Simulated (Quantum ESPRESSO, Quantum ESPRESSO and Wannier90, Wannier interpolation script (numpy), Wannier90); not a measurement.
**Berry curvature and Hall response of 2H MoClBr monolayer**

Aim: the intrinsic anomalous Hall and Nernst conductivities of 2H MoClBr monolayer, and how far they are converged.

Method: PBE with U = 1 eV on Mo, plane waves, spinors with spin–orbit coupling; Wannier interpolation, in Quantum ESPRESSO and Wannier90.

**1. Starting point**

The cell holds 3 atoms: 1 Mo, 1 Cl and 1 Br. Its edges and angles: a = 3.376 Å, b = 3.376 Å, c = 16.430 Å, α = 90.0°, β = 90.0°, γ = 120.0°. own sheet built from covalent radii, 13 A of vacuum; start for a relaxation. Vacuum lies along c.

Structure file:

```cif
data_structure
_symmetry_space_group_name_H-M 'P 1'
_symmetry_Int_Tables_number 1
_cell_length_a 3.3761
_cell_length_b 3.3761
_cell_length_c 16.4300
_cell_angle_alpha 90.000
_cell_angle_beta 90.000
_cell_angle_gamma 120.000
_cell_volume 162.18
loop_
_atom_site_label
_atom_site_type_symbol
_atom_site_fract_x
_atom_site_fract_y
_atom_site_fract_z
_atom_site_occupancy
Mo1 Mo 0.00000 0.00000 0.50543 1
Cl2 Cl 0.33333 0.66667 0.60156 1
Br3 Br 0.33333 0.66667 0.39302 1
```

 

**2. Coarse relaxation**

The built sheet is only a guess, so atoms and in-plane cell are relaxed first, cheaply: no spin–orbit coupling and a coarse mesh. The height of the cell is held.

Contents of relax.in:

```
&control
  calculation = 'vc-relax', prefix = 'w', outdir = './tmp', pseudo_dir = './pseudo', forc_conv_thr = 2e-03, etot_conv_thr = 1e-5, nstep = 45
/
&system
  ibrav = 0, nat = 3, ntyp = 3
  ecutwfc = 72
  occupations = 'smearing', smearing = 'fd', degauss = 0.003675
  nspin = 2
  starting_magnetization(1) = 0.214
/
&electrons
  conv_thr = 1e-09, mixing_beta = 0.4, electron_maxstep = 100
/
&ions
/
&cell
  cell_dofree = '2Dxy', press_conv_thr = 2.0
/
CELL_PARAMETERS angstrom
 3.3761000000 0.0000000000 0.0000000000
 -1.6880500000 2.9237880000 0.0000000000
 0.0000000000 0.0000000000 16.4300000000
ATOMIC_SPECIES
 Mo 1.0 Mo.upf
 Cl 1.0 Cl.upf
 Br 1.0 Br.upf
ATOMIC_POSITIONS crystal
 Mo 0.0000000000 0.0000000000 0.5054251300
 Cl 0.3333333300 0.6666666700 0.6015584600
 Br 0.3333333300 0.6666666700 0.3930164100
K_POINTS automatic
 6 6 1 0 0 0
HUBBARD ortho-atomic
 U Mo-4d 1.0
```

Run with:

```console
OMP_NUM_THREADS=1 mpirun -n 4 pw.x -nk 4 -in relax.in > relax.out
```

The log of the run:

```text
[excerpt: banner, timings and solver notes left out]
Program PWSCF v.7.5 starts
     bravais-lattice index     =            0
     lattice parameter (alat)  =       6.3799  a.u.
     unit-cell volume          =    1094.4485 (a.u.)^3
     number of atoms/cell      =            3
     number of atomic types    =            3
     number of electrons       =        28.00
     number of Kohn-Sham states=           18
[...]
Called by h_psi:
                                        0.00s GPU  (    2471 calls)
     General routines
     Parallel routines
     Hubbard U routines
=------------------------------------------------------------------------------=
   JOB DONE.
=------------------------------------------------------------------------------=
=------------------------------------------------------------------------------=
   JOB DONE.
=------------------------------------------------------------------------------=
[key lines of the parts left out:]
!    total energy              =    -204.76264706 Ry
total magnetization       =     2.00 Bohr mag/cell
the Fermi energy is     1.4336 ev
convergence has been achieved in  18 iterations
```

Elapsed: 4.8 min, on 4 MPI ranks of Arm Neoverse V1, shared host.

Over 11 geometries the lattice constant goes from 3.376 to 3.475 Å and the thickness between the outer atoms from 3.43 to 3.34 Å; the total force ends at 0.012 eV/Å.

**3. Relaxation**

A finer mesh and a tighter force limit carry the relaxation on; a new start also renews the basis for the changed cell.

Contents of relax.in:

```
&control
  calculation = 'vc-relax', prefix = 'w', outdir = './tmp', pseudo_dir = './pseudo', forc_conv_thr = 4e-04, etot_conv_thr = 1e-5, nstep = 45
/
&system
  ibrav = 0, nat = 3, ntyp = 3
  ecutwfc = 72
  occupations = 'smearing', smearing = 'fd', degauss = 0.003675
  nspin = 2
  starting_magnetization(1) = 0.214
/
&electrons
  conv_thr = 1e-09, mixing_beta = 0.4, electron_maxstep = 100
/
&ions
/
&cell
  cell_dofree = '2Dxy', press_conv_thr = 0.5
/
CELL_PARAMETERS angstrom
 3.4754245011 0.0000000000 0.0000000000
 -1.7377122505 3.0098059069 0.0000000000
 0.0000000000 0.0000000000 16.4300000000
ATOMIC_SPECIES
 Mo 1.0 Mo.upf
 Cl 1.0 Cl.upf
 Br 1.0 Br.upf
ATOMIC_POSITIONS crystal
 Mo -0.0000000000 -0.0000000000 0.5083709537
 Cl 0.3333333333 0.6666666667 0.5975058644
 Br 0.3333333333 0.6666666667 0.3941231819
K_POINTS automatic
 7 7 1 0 0 0
HUBBARD ortho-atomic
 U Mo-4d 1.0
```

The log of the run:

```text
[excerpt: banner, timings and solver notes left out]
[banner, memory and clock lines left out]
     bravais-lattice index     =            0
     lattice parameter (alat)  =       6.5676  a.u.
     unit-cell volume          =    1159.7931 (a.u.)^3
     number of atoms/cell      =            3
     number of atomic types    =            3
     number of electrons       =        28.00
[...]
total   stress  (Ry/bohr**3)                   (kbar)     P=        0.08
   0.00000283  -0.00000000   0.00000000            0.42       -0.00        0.00
  -0.00000000   0.00000283   0.00000000           -0.00        0.42        0.00
   0.00000000   0.00000000  -0.00000398            0.00        0.00       -0.59
     XML data file, charge density, pseudopotentials, collected wavefunctions
                                        0.00s GPU  (    1032 calls)
     Hubbard U routines
     Hubbard U routines
[key lines of the parts left out:]
!    total energy              =    -204.76263412 Ry
total magnetization       =     2.00 Bohr mag/cell
the Fermi energy is     1.3798 ev
convergence has been achieved in  18 iterations
```

Wall time 2.1 min (4 MPI ranks); 8.3 min of CPU time.

Over 4 geometries the lattice constant goes from 3.475 to 3.477 Å and the thickness between the outer atoms from 3.34 to 3.34 Å; the total force ends at 0.012 eV/Å.

**4. The state with spin–orbit coupling**

Without spin–orbit coupling the anomalous Hall conductivity of a collinear magnet vanishes, so the run uses two-component states. It also sets the energy scale for the windows of the Wannier step. With the coupling on, the direction of the moments lowers the symmetry and decides which components may be finite.

Starting order: parallel moments, majority spin along (0.00, 0.00, 1.00).

Contents of scf.in:

```
&control
  calculation = 'scf', prefix = 'w', outdir = './tmp', pseudo_dir = './pseudo'
/
&system
  ibrav = 0, nat = 3, ntyp = 3
  ecutwfc = 68
  occupations = 'smearing', smearing = 'fd', degauss = 0.003675
  nbnd = 39
  noncolin = .true., lspinorb = .true.
  starting_magnetization(1) = 0.214, angle1(1) = 0.0000, angle2(1) = 0.0000
/
&electrons
  conv_thr = 1e-09, mixing_beta = 0.4, mixing_mode = 'plain', electron_maxstep = 100
/
CELL_PARAMETERS angstrom
 3.47732989 0.00000000 0.00000000
 -1.73866495 3.01145602 0.00000000
 0.00000000 0.00000000 16.43000000
ATOMIC_SPECIES
 Mo 1.0 Mo.upf
 Cl 1.0 Cl.upf
 Br 1.0 Br.upf
ATOMIC_POSITIONS crystal
 Mo -0.00000000 -0.00000000 0.50857224
 Cl 0.33333333 0.66666667 0.59744964
 Br 0.33333333 0.66666667 0.39397811
K_POINTS automatic
 7 7 1 0 0 0
HUBBARD ortho-atomic
 U Mo-4d 1.0
```

Run with:

```console
OMP_NUM_THREADS=1 mpirun -n 4 pw.x -nk 4 -in scf.in > scf.out
```

The log of the run:

```text
[excerpt: banner, timings and solver notes left out]
[banner, memory and clock lines left out]
     bravais-lattice index     =            0
     lattice parameter (alat)  =       6.5712  a.u.
     unit-cell volume          =    1161.0651 (a.u.)^3
     number of atoms/cell      =            3
     number of atomic types    =            3
     number of electrons       =        28.00
     number of Kohn-Sham states=           39
     kinetic-energy cutoff     =      68.0000  Ry
     charge density cutoff     =     272.0000  Ry
     scf convergence threshold =      1.0E-09
     mixing beta               =       0.4000
     number of iterations used =            8  plain     mixing
     Exchange-correlation= PBE
                           (   1   4   3   4   0   0   0)
     Noncollinear calculation with spin-orbit
     Hubbard projectors: ortho-atomic
     Hubbard parameters of DFT+U (Dudarev formulation) in eV:
     U(Mo-4d) =  1.0000
     Internal variables: lda_plus_u =T, lda_plus_u_kind = 0
     Internal variables: orbital_resolved =F, hub_pot_fix =F, apply_U = F
     celldm(1)=   6.571201  celldm(2)=   0.000000  celldm(3)=   0.000000
     celldm(4)=   0.000000  celldm(5)=   0.000000  celldm(6)=   0.000000
     crystal axes: (cart. coord. in units of alat)
               a(1) = (   1.000000   0.000000   0.000000 )
               a(2) = (  -0.500000   0.866025   0.000000 )
               a(3) = (   0.000000   0.000000   4.724890 )
     reciprocal axes: (cart. coord. in units 2 pi/alat)
               b(1) = (  1.000000  0.577350 -0.000000 )
               b(2) = (  0.000000  1.154701  0.000000 )
               b(3) = (  0.000000 -0.000000  0.211645 )
     PseudoPot. # 1 for Mo read from file:
     ./pseudo/Mo.upf
     Pseudo is Norm-conserving + core correction, Zval = 14.0
     Generated using ONCVPSP code by D. R. Hamann
     PseudoPot. # 2 for Cl read from file:
     ./pseudo/Cl.upf
     Pseudo is Norm-conserving + core correction, Zval =  7.0
     Generated using ONCVPSP code by D. R. Hamann
     PseudoPot. # 3 for Br read from file:
     ./pseudo/Br.upf
     Pseudo is Norm-conserving + core correction, Zval =  7.0
     Generated using ONCVPSP code by D. R. Hamann
     atomic species   valence    mass     pseudopotential
     Mo               14.00     1.00000     Mo( 1.00)
     Cl                7.00     1.00000     Cl( 1.00)
[... cut ...]
          k =-0.1429 0.2474 0.0000 ( 11021 PWs)   bands (ev):
   -60.7773 -59.5970 -36.3504 -35.9596 -34.0961 -33.5243 -33.4327 -32.7174
   -16.5311 -16.4958 -15.1219 -14.9893  -5.7109  -5.3960  -5.3484  -5.1401
    -4.5540  -4.3865  -3.7209  -3.3509  -3.2285  -2.9761  -2.3704  -2.0266
    -1.3256   0.2859   0.3396   0.6822   1.6308   1.8997   2.1184   2.2234
     2.6722   2.8635   4.8982   5.1590   5.8354   5.9576   6.0170
          k =-0.1429 0.4124 0.0000 ( 10987 PWs)   bands (ev):
   -60.7734 -59.5926 -36.3740 -35.9625 -34.1304 -33.5411 -33.4312 -32.7597
   -16.3374 -16.3019 -14.8564 -14.7103  -6.0259  -5.7738  -5.2587  -5.0305
    -4.9151  -4.7355  -4.3724  -4.1938  -3.2963  -3.0702  -2.7341  -2.5330
    -1.3639   0.2658   0.5417   0.9042   1.9940   2.1426   2.3311   2.7075
     3.0043   3.1955   5.8258   6.2805   6.2889   6.4542   7.0289
          k =-0.1429 0.5774 0.0000 ( 10960 PWs)   bands (ev):
   -60.7719 -59.5907 -36.3845 -35.9639 -34.1455 -33.5485 -33.4305 -32.7782
   -16.2504 -16.2164 -14.7257 -14.5726  -6.2438  -6.0131  -5.2237  -5.1674
    -4.9915  -4.8856  -4.5438  -4.4435  -3.3417  -3.0919  -2.8786  -2.7555
    -1.1766   0.3671   0.5763   1.1992   2.1911   2.2852   2.4248   3.0441
     3.1330   3.1604   5.4129   5.8132   6.7396   7.1407   7.7890
          k =-0.2857 0.4949 0.0000 ( 10957 PWs)   bands (ev):
   -60.7709 -59.5905 -36.3886 -35.9634 -34.1469 -33.5469 -33.4316 -32.7879
   -16.2329 -16.1929 -14.6965 -14.5392  -5.9991  -5.7592  -5.4240  -5.2583
    -5.1128  -4.8384  -4.4006  -4.2221  -3.6923  -3.5976  -3.2605  -2.9750
    -1.0101   0.3235   0.7029   1.3122   2.0224   2.0739   2.6016   2.9437
     3.2040   3.3425   5.8964   6.2850   6.8133   7.1340   7.8579
     the Fermi energy is     1.3936 ev
!    total energy              =    -204.75471187 Ry
     estimated scf accuracy    <          8.6E-10 Ry
     smearing contrib. (-TS)   =      -0.00033297 Ry
     internal energy E=F+TS    =    -204.75437890 Ry
     The total energy is F=E-TS. E is the sum of the following terms:
     one-electron contribution =    -770.71269310 Ry
     hartree contribution      =     387.54571987 Ry
     xc contribution           =     -39.96622250 Ry
     ewald contribution        =     218.31998726 Ry
     Hubbard energy            =       0.05882958 Ry
     total magnetization       =     0.00    -0.00     1.99 Bohr mag/cell
     absolute magnetization    =     2.06 Bohr mag/cell
     convergence has been achieved in  17 iterations
     XML data file, charge density, pseudopotentials, collected wavefunctions
                                        0.00s GPU  (     272 calls)
     Hubbard U routines
Note: The following floating-point exceptions are signalling: IEEE_UNDERFLOW_FLAG
Note: The following floating-point exceptions are signalling: IEEE_UNDERFLOW_FLAG
Note: The following floating-point exceptions are signalling: IEEE_UNDERFLOW_FLAG
Note: The following floating-point exceptions are signalling: IEEE_UNDERFLOW_FLAG
Note: The following floating-point exceptions are signalling: IEEE_UNDERFLOW_FLAG
Note: The following floating-point exceptions are signalling: IEEE_UNDERFLOW_FLAG
Note: The following floating-point exceptions are signalling: IEEE_UNDERFLOW_FLAG
```

It took 1.9 min on 4 MPI ranks; 7.6 min of CPU time.

Read from the output:

| Quantity | Value |
| --- | --- |
| Fermi energy | 1.394 eV |
| magnetization | 0, 0, 1.99 μB |
| absolute magnetization | 2.06 μB |

Spin moment in the sphere by atom:

```
atom  x (μB)  y (μB)  z (μB)  size
 Mo1    0.00    0.00    1.44  1.44
 Cl2    0.00    0.00    0.01  0.01
 Br3    0.00    0.00    0.11  0.11
```

The run ends ferromagnetic, in the typed pattern.

**5. States along a path**

A path that lies mostly off the mesh serves as the test of the interpolation.

Contents of bands.in:

```
&control
  calculation = 'bands', prefix = 'w', outdir = './tmp', pseudo_dir = './pseudo', verbosity = 'low'
/
&system
  ibrav = 0, nat = 3, ntyp = 3
  ecutwfc = 68
  occupations = 'smearing', smearing = 'fd', degauss = 0.003675
  nbnd = 39
  noncolin = .true., lspinorb = .true.
  starting_magnetization(1) = 0.214, angle1(1) = 0.0000, angle2(1) = 0.0000
/
&electrons
  conv_thr = 1e-09, mixing_beta = 0.4, mixing_mode = 'plain', electron_maxstep = 100, diago_full_acc = .true.
/
CELL_PARAMETERS angstrom
 3.47732989 0.00000000 0.00000000
 -1.73866495 3.01145602 0.00000000
 0.00000000 0.00000000 16.43000000
ATOMIC_SPECIES
 Mo 1.0 Mo.upf
 Cl 1.0 Cl.upf
 Br 1.0 Br.upf
ATOMIC_POSITIONS crystal
 Mo -0.00000000 -0.00000000 0.50857224
 Cl 0.33333333 0.66666667 0.59744964
 Br 0.33333333 0.66666667 0.39397811
K_POINTS crystal_b
4
 0.00000000 0.00000000 0.00000000 10
 0.50000000 0.00000000 0.00000000 10
 0.33333333 0.33333333 0.00000000 10
 0.00000000 0.00000000 0.00000000 10
HUBBARD ortho-atomic
 U Mo-4d 1.0
```

Run with:

```console
OMP_NUM_THREADS=1 mpirun -n 4 pw.x -nk 4 -in bands.in > bands.out
```

The log of the run:

```text
[excerpt: banner, timings and solver notes left out]
[banner, memory and clock lines left out]
     bravais-lattice index     =            0
     lattice parameter (alat)  =       6.5712  a.u.
     unit-cell volume          =    1161.0651 (a.u.)^3
     number of atoms/cell      =            3
     number of atomic types    =            3
     number of electrons       =        28.00
     number of Kohn-Sham states=           39
     kinetic-energy cutoff     =      68.0000  Ry
     charge density cutoff     =     272.0000  Ry
     Exchange-correlation= PBE
[...]
0.00s GPU  (     549 calls)
     Hubbard U routines
Note: The following floating-point exceptions are signalling: IEEE_UNDERFLOW_FLAG
Note: The following floating-point exceptions are signalling: IEEE_UNDERFLOW_FLAG
Note: The following floating-point exceptions are signalling: IEEE_UNDERFLOW_FLAG
Note: The following floating-point exceptions are signalling: IEEE_UNDERFLOW_FLAG
Note: The following floating-point exceptions are signalling: IEEE_UNDERFLOW_FLAG
Note: The following floating-point exceptions are signalling: IEEE_UNDERFLOW_FLAG
Note: The following floating-point exceptions are signalling: IEEE_UNDERFLOW_FLAG
```

Elapsed: 3 min, on 4 MPI ranks; 12 min of CPU time.

**6. States on the Wannier mesh**

This interface needs every point of a uniform mesh, without symmetry, and many empty states for the outer window.

Contents of nscf.in:

```
&control
  calculation = 'nscf', prefix = 'w', outdir = './tmp', pseudo_dir = './pseudo', verbosity = 'low'
/
&system
  ibrav = 0, nat = 3, ntyp = 3
  ecutwfc = 68
  occupations = 'smearing', smearing = 'fd', degauss = 0.003675
  nbnd = 102
  noncolin = .true., lspinorb = .true.
  starting_magnetization(1) = 0.214, angle1(1) = 0.0000, angle2(1) = 0.0000
  nosym = .true., noinv = .true.
/
&electrons
  conv_thr = 1e-09, mixing_beta = 0.4, mixing_mode = 'plain', electron_maxstep = 100, diago_full_acc = .true.
/
CELL_PARAMETERS angstrom
 3.47732989 0.00000000 0.00000000
 -1.73866495 3.01145602 0.00000000
 0.00000000 0.00000000 16.43000000
ATOMIC_SPECIES
 Mo 1.0 Mo.upf
 Cl 1.0 Cl.upf
 Br 1.0 Br.upf
ATOMIC_POSITIONS crystal
 Mo -0.00000000 -0.00000000 0.50857224
 Cl 0.33333333 0.66666667 0.59744964
 Br 0.33333333 0.66666667 0.39397811
K_POINTS crystal
25
 0.0000000000 0.0000000000 0.0000000000 0.04000000
 0.0000000000 0.2000000000 0.0000000000 0.04000000
 0.0000000000 0.4000000000 0.0000000000 0.04000000
 ... (the rest of the uniform mesh)
HUBBARD ortho-atomic
 U Mo-4d 1.0
```

Run with:

```console
OMP_NUM_THREADS=1 mpirun -n 4 pw.x -nk 4 -in nscf.in > nscf.out
```

The log of the run:

```text
[excerpt: banner, timings and solver notes left out]
[banner, memory and clock lines left out]
     bravais-lattice index     =            0
     lattice parameter (alat)  =       6.5712  a.u.
     unit-cell volume          =    1161.0651 (a.u.)^3
     number of atoms/cell      =            3
     number of atomic types    =            3
     number of electrons       =        28.00
     number of Kohn-Sham states=          102
     kinetic-energy cutoff     =      68.0000  Ry
     charge density cutoff     =     272.0000  Ry
[...]
Hubbard U routines
Note: The following floating-point exceptions are signalling: IEEE_UNDERFLOW_FLAG
Note: The following floating-point exceptions are signalling: IEEE_UNDERFLOW_FLAG
Note: The following floating-point exceptions are signalling: IEEE_UNDERFLOW_FLAG
Note: The following floating-point exceptions are signalling: IEEE_UNDERFLOW_FLAG
Note: The following floating-point exceptions are signalling: IEEE_UNDERFLOW_FLAG
Note: The following floating-point exceptions are signalling: IEEE_UNDERFLOW_FLAG
Note: The following floating-point exceptions are signalling: IEEE_UNDERFLOW_FLAG
[key lines of the parts left out:]
the Fermi energy is     1.4027 ev
```

Run time: 9.4 min. Hardware: 4 MPI ranks; 38 min of CPU time.

**7. The interface to Wannier90**

Overlaps between neighbouring points give spreads and the position operator; the spin matrices serve the spin current.

Contents of pw2wan.in:

```
&inputpp
  outdir = './tmp', prefix = 'w', seedname = 'w'
  write_mmn = .true., write_amn = .true., write_spn = .true., spn_formatted = .true.
/
```

Run with:

```console
OMP_NUM_THREADS=1 mpirun -n 4 pw2wannier90.x -in pw2wan.in > pw2wannier90.out
```

The log of the run:

```text
[excerpt: banner, timings and solver notes left out]
[banner, memory and clock lines left out]
     Reading nscf_save data
     ./tmp/w.save/
     IMPORTANT: XC functional enforced from input :
     Exchange-correlation= PBE
                           (   1   4   3   4   0   0   0)
     Any further DFT definition will be discarded
     Please, verify this is what you really want
     Reading collected, re-writing distributed wavefunctions
      Spin CASE ( non-collinear )
  Wannier mode is: standalone
  -----------------
  *** Reading nnkp
  -----------------
[...]
0.000000    0.000000    2.402937  2  1  1    1.000000
[... cut ...]
  *** Compute  A projections
  Number of local k points =       25
  AMN calculated
  ---------------
  *** Compute  M
  ---------------
  Number of local k points =       25
  MMN calculated
  ------------------
  *** Compute  Spin
  ------------------
  Number of local k points =       25
  SPIN calculated
  *** Orbital terms are not computed
  *** SHC terms are not computed
  ----------------
  *** Write bands
  ----------------
  *** Plot info is not printed
  *** Parity info is not printed
  ------------
  *** Stop pp
  ------------
     Internal routines:
     Internal routines:
```

Run time: 53 s. Hardware: 4 MPI ranks; 3.5 min of CPU time.

(Part 1 of 2 ends here.)

[Logs and program files are shortened in this print: banners, set-up blocks, solver, clock and traceback lines can be left out without a mark of their own.]

[Logs are printed without paths, hosts, clocks, repeated set-up lines and the standing remarks that a program may print on its own settings, such as how far it seeks lower states.]

[Hosts, paths, dates, database ids (printed as entryN), source tags and the programs' standing remarks are cut or masked in the printed files.]

[Where a cell is said to come from a database of computed structures, the database is the Materials Project.]

[Lattice constants of own cells that a recipe calls measured were typed without a cited source.]
